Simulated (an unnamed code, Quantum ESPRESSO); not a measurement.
# Band offsets of the GaP/AlP(110) superlattice, 5 + 5 layers, a = 5.51 Å, part 5 of 8

How do the band edges meet in the GaP/AlP(110) superlattice, 5 + 5 layers, a = 5.51 Å?

Quantum ESPRESSO 7.5; plane-wave DFT, PBE, GBRV ultrasoft pseudopotentials; geometry and cross-check by the unnamed code with PAW datasets.

So far. Step 3 (Ground state of bulk GaP): The run needed 10 iterations to bring the estimated error under 1e-07 Ry. Step 6 (Macroscopic average of bulk GaP): In a crystal the running mean should be flat; that of average.x keeps a ripple of 0.24 eV. The line-up therefore uses an exact Fourier window on the same potential.

**8. Bands along a path of bulk AlP**

Contents of b.bands.in:

```
&control
  prefix = 'b.bands'
  outdir = './out'
  pseudo_dir = './pseudo'
  calculation = 'bands'
/
&system
  ibrav = 0
  nat = 4
  ntyp = 2
  ecutwfc = 40
  ecutrho = 200
  occupations = 'smearing'
  smearing = 'fd'
  degauss = 0.002
  nbnd = 16
/
&electrons
  conv_thr = 1e-07
  mixing_beta = 0.5
  electron_maxstep = 120
/
ATOMIC_SPECIES
  Al  26.9815  al_pbe_v1.uspp.F.UPF
  P   30.9738  p_pbe_v1.5.uspp.F.UPF
CELL_PARAMETERS angstrom
  5.51000000000000 0.00000000000000 0.00000000000000
  0.00000000000000 3.89615836433788 0.00000000000000
  0.00000000000000 0.00000000000000 3.89615836433788
ATOMIC_POSITIONS crystal
  Al  0.000000000000 0.000000000000 0.000000000000
  P   0.250000000000 0.500000000000 0.000000000000
  Al  0.500000000000 0.500000000000 0.500000000000
  P   0.750000000000 0.000000000000 0.500000000000
K_POINTS crystal_b
6
  0.0000000000 0.0000000000 0.0000000000 20
  1.0000000000 0.0000000000 0.0000000000 1
  0.0000000000 0.0000000000 0.0000000000 20
  0.5000000000 0.0000000000 0.5000000000 1
  0.0000000000 0.0000000000 0.0000000000 20
  0.0000000000 0.5000000000 0.5000000000 1
```

Launch:

```sh
$ cp -r out/b.save out/b.bands.save
$ cp out/b.xml out/b.bands.xml
$ OMP_NUM_THREADS=1 mpirun -n 8 pw.x -nk 8 -in b.bands.in > b.bands.out
```

The log of the run:

```text
[banner, memory and clock lines left out]
Program PWSCF v.7.5 starts

          URL

     Atomic positions and unit cell read from directory:
     ./out/b.bands.save/

     Found identity + ( -0.5000 -0.5000 -0.5000) symmetry
     This is a supercell, fractional translations are disabled
     Message from routine setup:
     using ibrav=0 with symmetry is DISCOURAGED, use correct ibrav instead

     G-vector sticks info

     bravais-lattice index     =            0
     lattice parameter (alat)  =      10.4124  a.u.
     unit-cell volume          =     564.4447 (a.u.)^3
     number of atoms/cell      =            4
     number of atomic types    =            2
     number of electrons       =        16.00
     number of Kohn-Sham states=           16
     kinetic-energy cutoff     =      40.0000  Ry
     charge density cutoff     =     200.0000  Ry
     Exchange-correlation=  SLA  PW   PBX  PBC
                           (   1   4   3   4   0   0   0)

     celldm(1)=  10.412391  celldm(2)=   0.000000  celldm(3)=   0.000000
     celldm(4)=   0.000000  celldm(5)=   0.000000  celldm(6)=   0.000000

     crystal axes: (cart. coord. in units of alat)
               a(1) = (   1.000000   0.000000   0.000000 )
               a(2) = (   0.000000   0.707107   0.000000 )
               a(3) = (   0.000000   0.000000   0.707107 )

     reciprocal axes: (cart. coord. in units 2 pi/alat)
               b(1) = (  1.000000  0.000000  0.000000 )
               b(2) = (  0.000000  1.414214  0.000000 )
               b(3) = (  0.000000  0.000000  1.414214 )

     PseudoPot. # 1 for Al read from file:
     ./pseudo/al_pbe_v1.uspp.F.UPF
     Pseudo is Ultrasoft + core correction, Zval =  3.0
     Generated by new atomic code, or converted to UPF format
     Using radial grid of  893 points,  3 beta functions with:
                l(1) =   0
                l(2) =   1
                l(3) =   2
     Q(r) pseudized with  8 coefficients,  rinner =    0.900   0.900   0.900
                                                       0.900   0.900

     PseudoPot. # 2 for P  read from file:
     ./pseudo/p_pbe_v1.5.uspp.F.UPF
     Pseudo is Ultrasoft + core correction, Zval =  5.0
     Generated by new atomic code, or converted to UPF format
     Using radial grid of  903 points,  6 beta functions with:
                l(1) =   0
                l(2) =   0
                l(3) =   1
                l(4) =   1
                l(5) =   2
                l(6) =   2
     Q(r) pseudized with  8 coefficients,  rinner =    1.300   1.300   1.300
                                                       1.300   1.300

     atomic species   valence    mass     pseudopotential
     Al                3.00    26.98150     Al( 1.00)
     P                 5.00    30.97380     P ( 1.00)

      8 Sym. Ops. (no inversion) found

   Cartesian axes

     site n.     atom                  positions (alat units)
         1        Al     tau(   1) = (   0.0000000   0.0000000   0.0000000  )
         2        P      tau(   2) = (   0.2500000   0.3535534   0.0000000  )
         3        Al     tau(   3) = (   0.5000000   0.3535534   0.3535534  )
         4        P      tau(   4) = (   0.7500000   0.0000000   0.3535534  )

     number of k points=    63  Fermi-Dirac smearing, width (Ry)=  0.0020
                       cart. coord. in units 2pi/alat
        k(    1) = (   0.0000000   0.0000000   0.0000000), wk =   0.0317460
        k(    2) = (   0.0500000   0.0000000   0.0000000), wk =   0.0317460
        k(    3) = (   0.1000000   0.0000000   0.0000000), wk =   0.0317460
        k(    4) = (   0.1500000   0.0000000   0.0000000), wk =   0.0317460
        k(    5) = (   0.2000000   0.0000000   0.0000000), wk =   0.0317460
        k(    6) = (   0.2500000   0.0000000   0.0000000), wk =   0.0317460
        k(    7) = (   0.3000000   0.0000000   0.0000000), wk =   0.0317460
        k(    8) = (   0.3500000   0.0000000   0.0000000), wk =   0.0317460
        k(    9) = (   0.4000000   0.0000000   0.0000000), wk =   0.0317460
        k(   10) = (   0.4500000   0.0000000   0.0000000), wk =   0.0317460
        k(   11) = (   0.5000000   0.0000000   0.0000000), wk =   0.0317460
        k(   12) = (   0.5500000   0.0000000   0.0000000), wk =   0.0317460
        k(   13) = (   0.6000000   0.0000000   0.0000000), wk =   0.0317460
        k(   14) = (   0.6500000   0.0000000   0.0000000), wk =   0.0317460
        k(   15) = (   0.7000000   0.0000000   0.0000000), wk =   0.0317460
        k(   16) = (   0.7500000   0.0000000   0.0000000), wk =   0.0317460
        k(   17) = (   0.8000000   0.0000000   0.0000000), wk =   0.0317460
        k(   18) = (   0.8500000   0.0000000   0.0000000), wk =   0.0317460
        k(   19) = (   0.9000000   0.0000000   0.0000000), wk =   0.0317460
        k(   20) = (   0.9500000   0.0000000   0.0000000), wk =   0.0317460
        k(   21) = (   1.0000000   0.0000000   0.0000000), wk =   0.0317460
        k(   22) = (   0.0000000   0.0000000   0.0000000), wk =   0.0317460
        k(   23) = (   0.0250000   0.0000000   0.0353553), wk =   0.0317460
        k(   24) = (   0.0500000   0.0000000   0.0707107), wk =   0.0317460
        k(   25) = (   0.0750000   0.0000000   0.1060660), wk =   0.0317460
        k(   26) = (   0.1000000   0.0000000   0.1414214), wk =   0.0317460
        k(   27) = (   0.1250000   0.0000000   0.1767767), wk =   0.0317460
        k(   28) = (   0.1500000   0.0000000   0.2121320), wk =   0.0317460
        k(   29) = (   0.1750000   0.0000000   0.2474874), wk =   0.0317460
        k(   30) = (   0.2000000   0.0000000   0.2828427), wk =   0.0317460
        k(   31) = (   0.2250000   0.0000000   0.3181981), wk =   0.0317460
        k(   32) = (   0.2500000   0.0000000   0.3535534), wk =   0.0317460
        k(   33) = (   0.2750000   0.0000000   0.3889087), wk =   0.0317460
        k(   34) = (   0.3000000   0.0000000   0.4242641), wk =   0.0317460
        k(   35) = (   0.3250000   0.0000000   0.4596194), wk =   0.0317460
        k(   36) = (   0.3500000   0.0000000   0.4949747), wk =   0.0317460
        k(   37) = (   0.3750000   0.0000000   0.5303301), wk =   0.0317460
        k(   38) = (   0.4000000   0.0000000   0.5656854), wk =   0.0317460
        k(   39) = (   0.4250000   0.0000000   0.6010408), wk =   0.0317460
        k(   40) = (   0.4500000   0.0000000   0.6363961), wk =   0.0317460
        k(   41) = (   0.4750000   0.0000000   0.6717514), wk =   0.0317460
        k(   42) = (   0.5000000   0.0000000   0.7071068), wk =   0.0317460
        k(   43) = (   0.0000000   0.0000000   0.0000000), wk =   0.0317460
        k(   44) = (   0.0000000   0.0353553   0.0353553), wk =   0.0317460
[...]
-6.5106  -4.4507  -0.3027   2.3563   2.7844   3.8973   4.6578   4.6578
     6.7191   7.7292   8.2333   9.4456   9.4456   9.4866  13.1938  13.1938

          k = 0.1250 0.0000 0.1768 (  2423 PWs)   bands (ev):

    -6.4509  -4.4939  -0.2229   2.2293   2.8360   3.5349   4.6090   4.6090
     6.8436   8.0228   8.2757   9.5340   9.5340   9.7168  13.0711  13.0711

          k = 0.1500 0.0000 0.2121 (  2414 PWs)   bands (ev):

    -6.3788  -4.5419  -0.1456   2.1197   2.8981   3.1546   4.5544   4.5544
     6.9721   8.2569   8.3703   9.6253   9.6253  10.0200  12.9703  12.9703

          k = 0.1750 0.0000 0.2475 (  2428 PWs)   bands (ev):

    -6.2949  -4.5927  -0.0829   2.0449   2.7666   2.9700   4.4961   4.4961
     7.1066   8.1998   8.7589   9.7105   9.7105  10.3677  12.8206  12.9060

          k = 0.2000 0.0000 0.2828 (  2422 PWs)   bands (ev):

    -6.2000  -4.6443  -0.0471   2.0204   2.3779   3.0508   4.4360   4.4361
     7.2487   8.1224   9.1751   9.7802   9.7802  10.7382  12.3390  12.6066

          k = 0.2250 0.0000 0.3182 (  2423 PWs)   bands (ev):

    -6.0949  -4.6954  -0.0461   1.9937   2.0558   3.1395   4.3760   4.3760
     7.3984   8.0360   9.6011   9.8273   9.8273  11.1162  11.8857  12.1920

          k = 0.2500 0.0000 0.3536 (  2424 PWs)   bands (ev):

    -5.9810  -4.7446  -0.0799   1.6186   2.1518   3.2347   4.3174   4.3175
     7.5544   7.9473   9.8483   9.8483   9.9968  11.4896  11.4987  11.7953

          k = 0.2750 0.0000 0.3889 (  2417 PWs)   bands (ev):

    -5.8599  -4.7909  -0.1413   1.2563   2.3007   3.3349   4.2616   4.2616
     7.7127   7.8608   9.8443   9.8443  10.2307  11.3092  11.4197  11.8459

          k = 0.3000 0.0000 0.4243 (  2415 PWs)   bands (ev):

    -5.7335  -4.8335  -0.2200   0.9107   2.4912   3.4380   4.2096   4.2096
     7.7793   7.8657   9.8200   9.8200  10.1246  11.0682  11.4968  12.1704

          k = 0.3250 0.0000 0.4596 (  2415 PWs)   bands (ev):

    -5.6046  -4.8719  -0.3062   0.5858   2.7110   3.5416   4.1621   4.1621
     7.7046   7.9986   9.7819   9.7819   9.8485  10.7440  11.8957  12.4455

          k = 0.3500 0.0000 0.4950 (  2407 PWs)   bands (ev):

    -5.4763  -4.9057  -0.3919   0.2860   2.9489   3.6427   4.1199   4.1199
     7.6381   8.0833   9.5830   9.7368   9.7368  10.4507  12.3323  12.6561

          k = 0.3750 0.0000 0.5303 (  2407 PWs)   bands (ev):

    -5.3530  -4.9344  -0.4716   0.0161   3.1936   3.7382   4.0835   4.0835
     7.5808   8.0793   9.4112   9.6902   9.6902  10.1920  12.7211  12.7976

          k = 0.4000 0.0000 0.5657 (  2388 PWs)   bands (ev):

    -5.2394  -4.9581  -0.5412  -0.2181   3.4331   3.8242   4.0532   4.0532
     7.5332   7.9687   9.3640   9.6467   9.6467   9.9720  12.8802  12.9771

          k = 0.4250 0.0000 0.6010 (  2388 PWs)   bands (ev):

    -5.1415  -4.9766  -0.5978  -0.4103   3.6525   3.8967   4.0294   4.0294
     7.4958   7.7939   9.4054   9.6098   9.6098   9.7950  12.9221  13.0567

          k = 0.4500 0.0000 0.6364 (  2396 PWs)   bands (ev):

    -5.0654  -4.9898  -0.6394  -0.5540   3.8337   3.9519   4.0122   4.0122
     7.4690   7.6190   9.4769   9.5819   9.5819   9.6650  12.9404  13.0249

          k = 0.4750 0.0000 0.6718 (  2388 PWs)   bands (ev):

    -5.0170  -4.9977  -0.6649  -0.6432   3.9552   3.9866   4.0019   4.0019
     7.4528   7.4931   9.5362   9.5646   9.5646   9.5855  12.9471  12.9717

          k = 0.5000 0.0000 0.7071 (  2388 PWs)   bands (ev):

    -5.0003  -5.0003  -0.6734  -0.6734   3.9984   3.9984   3.9984   3.9985
     7.4473   7.4474   9.5586   9.5587   9.5587   9.5587  12.9486  12.9486

          k = 0.0000 0.0000 0.0000 (  2429 PWs)   bands (ev):

    -6.6183  -4.3630  -0.4796   2.6910   2.6910   4.7553   4.7554   4.7554
     6.3903   7.2238   7.7968   9.2573   9.2573   9.2573  13.5441  13.5441

          k = 0.0000 0.0354 0.0354 (  2447 PWs)   bands (ev):

    -6.6092  -4.3619  -0.4727   2.6635   2.6694   4.6921   4.7332   4.7332
     6.4390   7.2734   7.8637   9.2283   9.2917   9.2917  13.4563  13.5556

          k = 0.0000 0.0707 0.0707 (  2439 PWs)   bands (ev):

    -6.5821  -4.3587  -0.4524   2.5852   2.6090   4.5174   4.6691   4.6691
     6.5806   7.4183   8.0476   9.1445   9.3926   9.3926  13.2183  13.5902

          k = 0.0000 0.1061 0.1061 (  2439 PWs)   bands (ev):

    -6.5372  -4.3536  -0.4195   2.4672   2.5204   4.2638   4.5690   4.5691
     6.8038   7.6480   8.3106   9.0144   9.5538   9.5538  12.8867  13.6478

          k = 0.0000 0.1414 0.1414 (  2433 PWs)   bands (ev):

    -6.4746  -4.3472  -0.3758   2.3237   2.4169   3.9613   4.4412   4.4412
     7.0943   7.9494   8.6088   8.8516   9.7668   9.7668  12.5206  13.7284

          k = 0.0000 0.1768 0.1768 (  2415 PWs)   bands (ev):

    -6.3948  -4.3401  -0.3236   2.1692   2.3109   3.6306   4.2940   4.2940
     7.4373   8.3096   8.6503   8.9164  10.0229  10.0229  12.1756  13.2595

          k = 0.0000 0.2121 0.2121 (  2407 PWs)   bands (ev):

    -6.2983  -4.3329  -0.2668   2.0172   2.2122   3.2847   4.1351   4.1352
     7.8183   8.4473   8.7178   9.1535  10.3140  10.3140  11.9136  12.6665

          k = 0.0000 0.2475 0.2475 (  2419 PWs)   bands (ev):

    -6.1857  -4.3264  -0.2105   1.8803   2.1286   2.9315   3.9710   3.9710
     8.2199   8.2346   9.1649   9.2709  10.6335  10.6335  11.8056  12.1002

          k = 0.0000 0.2828 0.2828 (  2421 PWs)   bands (ev):

    -6.0579  -4.3211  -0.1617   1.7706   2.0652   2.5761   3.8067   3.8067
     8.0200   8.6143   9.2262   9.6428  10.9758  10.9758  11.5886  11.8371

          k = 0.0000 0.3182 0.3182 (  2415 PWs)   bands (ev):

    -5.9160  -4.3178  -0.1280   1.6990   2.0259   2.2221   3.6463   3.6463
     7.8083   8.9423   9.0476  10.1395  11.1904  11.2815  11.3367  11.3367

          k = 0.0000 0.3536 0.3536 (  2414 PWs)   bands (ev):

    -5.7615  -4.3166  -0.1158   1.6741   1.8721   2.0126   3.4930   3.4930
     7.6026   8.7980   9.0827  10.5252  10.8762  11.0267  11.7127  11.7127

          k = 0.0000 0.3889 0.3889 (  2430 PWs)   bands (ev):

    -5.5963  -4.3178  -0.1279   1.5287   1.6990   2.0259   3.3491   3.3492
     7.4055   8.5262   8.9423  10.1395  11.1904  11.2815  12.1014  12.1014

          k = 0.0000 0.4243 0.4243 (  2416 PWs)   bands (ev):

    -5.4226  -4.3211  -0.1617   1.1947   1.7706   2.0653   3.2167   3.2167
     7.2189   8.2608   8.6143   9.6428  11.5886  11.8371  12.5009  12.5009

          k = 0.0000 0.4596 0.4596 (  2418 PWs)   bands (ev):

    -5.2437  -4.3264  -0.2105   0.8735   1.8803   2.1286   3.0971   3.0972
     7.0448   8.0172   8.2199   9.1649  12.1002  12.4142  12.9095  12.9095

          k = 0.0000 0.4950 0.4950 (  2410 PWs)   bands (ev):

    -5.0636  -4.3329  -0.2667   0.5693   2.0171   2.2122   2.9916   2.9916
     6.8852   7.8032   7.8183   8.7178  12.6665  13.0024  13.3259  13.3259

          k = 0.0000 0.5303 0.5303 (  2402 PWs)   bands (ev):

    -4.8876  -4.3401  -0.3236   0.2878   2.1691   2.3109   2.9010   2.9010
     6.7429   7.4374   7.6227   8.3096  13.2595  13.5955  13.7486  13.7487

          k = 0.0000 0.5657 0.5657 (  2408 PWs)   bands (ev):

    -4.7229  -4.3472  -0.3757   0.0361   2.3237   2.4170   2.8260   2.8261
     6.6209   7.0943   7.4768   7.9493  13.8604  14.1752  14.1753  14.1858

          k = 0.0000 0.6010 0.6010 (  2398 PWs)   bands (ev):

    -4.5780  -4.3536  -0.4195  -0.1767   2.4672   2.5204   2.7672   2.7672
     6.5222   6.8038   7.3649   7.6480  14.4473  14.6010  14.6010  14.7581

          k = 0.0000 0.6364 0.6364 (  2410 PWs)   bands (ev):

    -4.4632  -4.3587  -0.4524  -0.3402   2.5852   2.6090   2.7249   2.7250
     6.4496   6.5806   7.2861   7.4183  14.9827  15.0136  15.0137  15.2573

          k = 0.0000 0.6718 0.6718 (  2414 PWs)   bands (ev):

    -4.3888  -4.3619  -0.4727  -0.4439   2.6635   2.6694   2.6995   2.6995
     6.4052   6.4390   7.2393   7.2734  15.3743  15.3743  15.3893  15.5052

          k = 0.0000 0.7071 0.7071 (  2372 PWs)   bands (ev):

    -4.3630  -4.3630  -0.4796  -0.4795   2.6910   2.6910   2.6910   2.6910
     6.3903   6.3903   7.2237   7.2238  15.5467  15.5468  15.5468  15.5468

     XML data file, pseudopotentials, collected wavefunctions

```

Read from the output:

```
valence top, on the run's zero       : 4.755 eV
conduction bottom, on the run's zero : 6.390 eV
gap by band count                    : 1.635 eV
```

Band numbers count within the set of bands kept for display; the cell holds two formula units, so the X point along 001 folds onto the zone centre. The electronic bands at the labelled points (eV, zero at the Fermi level, which the smearing puts inside the gap; v1 is the highest filled band, c1 the lowest empty one):

```
  point     v4     v3     v2     v1    c1    c2    c3    c4
      L  -1.51  -1.51  -1.51  -1.51  1.93  1.93  4.05  4.05
halfway  -3.36  -2.28  -1.20  -1.20  2.04  2.43  4.34  4.34
      Γ  -2.82  -0.76  -0.76  -0.76  0.88  1.71  2.28  3.74
halfway  -3.64  -3.50  -2.02  -2.02  2.09  3.29  3.57  5.01
      X  -2.82  -2.82  -2.82  -2.82  0.88  0.88  1.71  1.71
```

**9. Electrostatic potential of bulk AlP**

Contents of b.pot.in:

```
&inputpp
  prefix = 'b'
  outdir = './out'
  filplot = 'b.pot.dat'
  plot_num = 11
/
```

Launch:

```sh
$ OMP_NUM_THREADS=1 mpirun -n 8 pp.x -in b.pot.in > b.pot.out
```

**10. Macroscopic average of bulk AlP**

Contents of b.avg.in:

```
1
b.pot.dat
1.0
40
3
7.3626722468
```

Launch:

```sh
$ OMP_NUM_THREADS=1 average.x < b.avg.in > b.avg.out
```

Read from the output:

```
average.x's running mean over the crystal, on the run's own zero                  : 1.091 eV
mean potential by an exact Fourier window over the crystal, on the run's own zero : 1.091 eV
```

In a crystal the running mean should be flat; that of average.x keeps a ripple of 0.23 eV. The line-up therefore uses an exact Fourier window on the same potential.

(Continued in part 6 of 8.)

[Logs are printed without paths, hosts, clocks, repeated set-up lines and the standing remarks that a program may print on its own settings, such as how far it seeks lower states.]

[Hosts, paths, dates, database ids (printed as entryN), source tags and the programs' standing remarks are cut or masked in the printed files.]

[Maps of the electrostatic potential energy from the unnamed code leave out the sawtooth potential of an applied field or a dipole correction, so their vacuum need not be flat; planar profiles and work functions include it.]
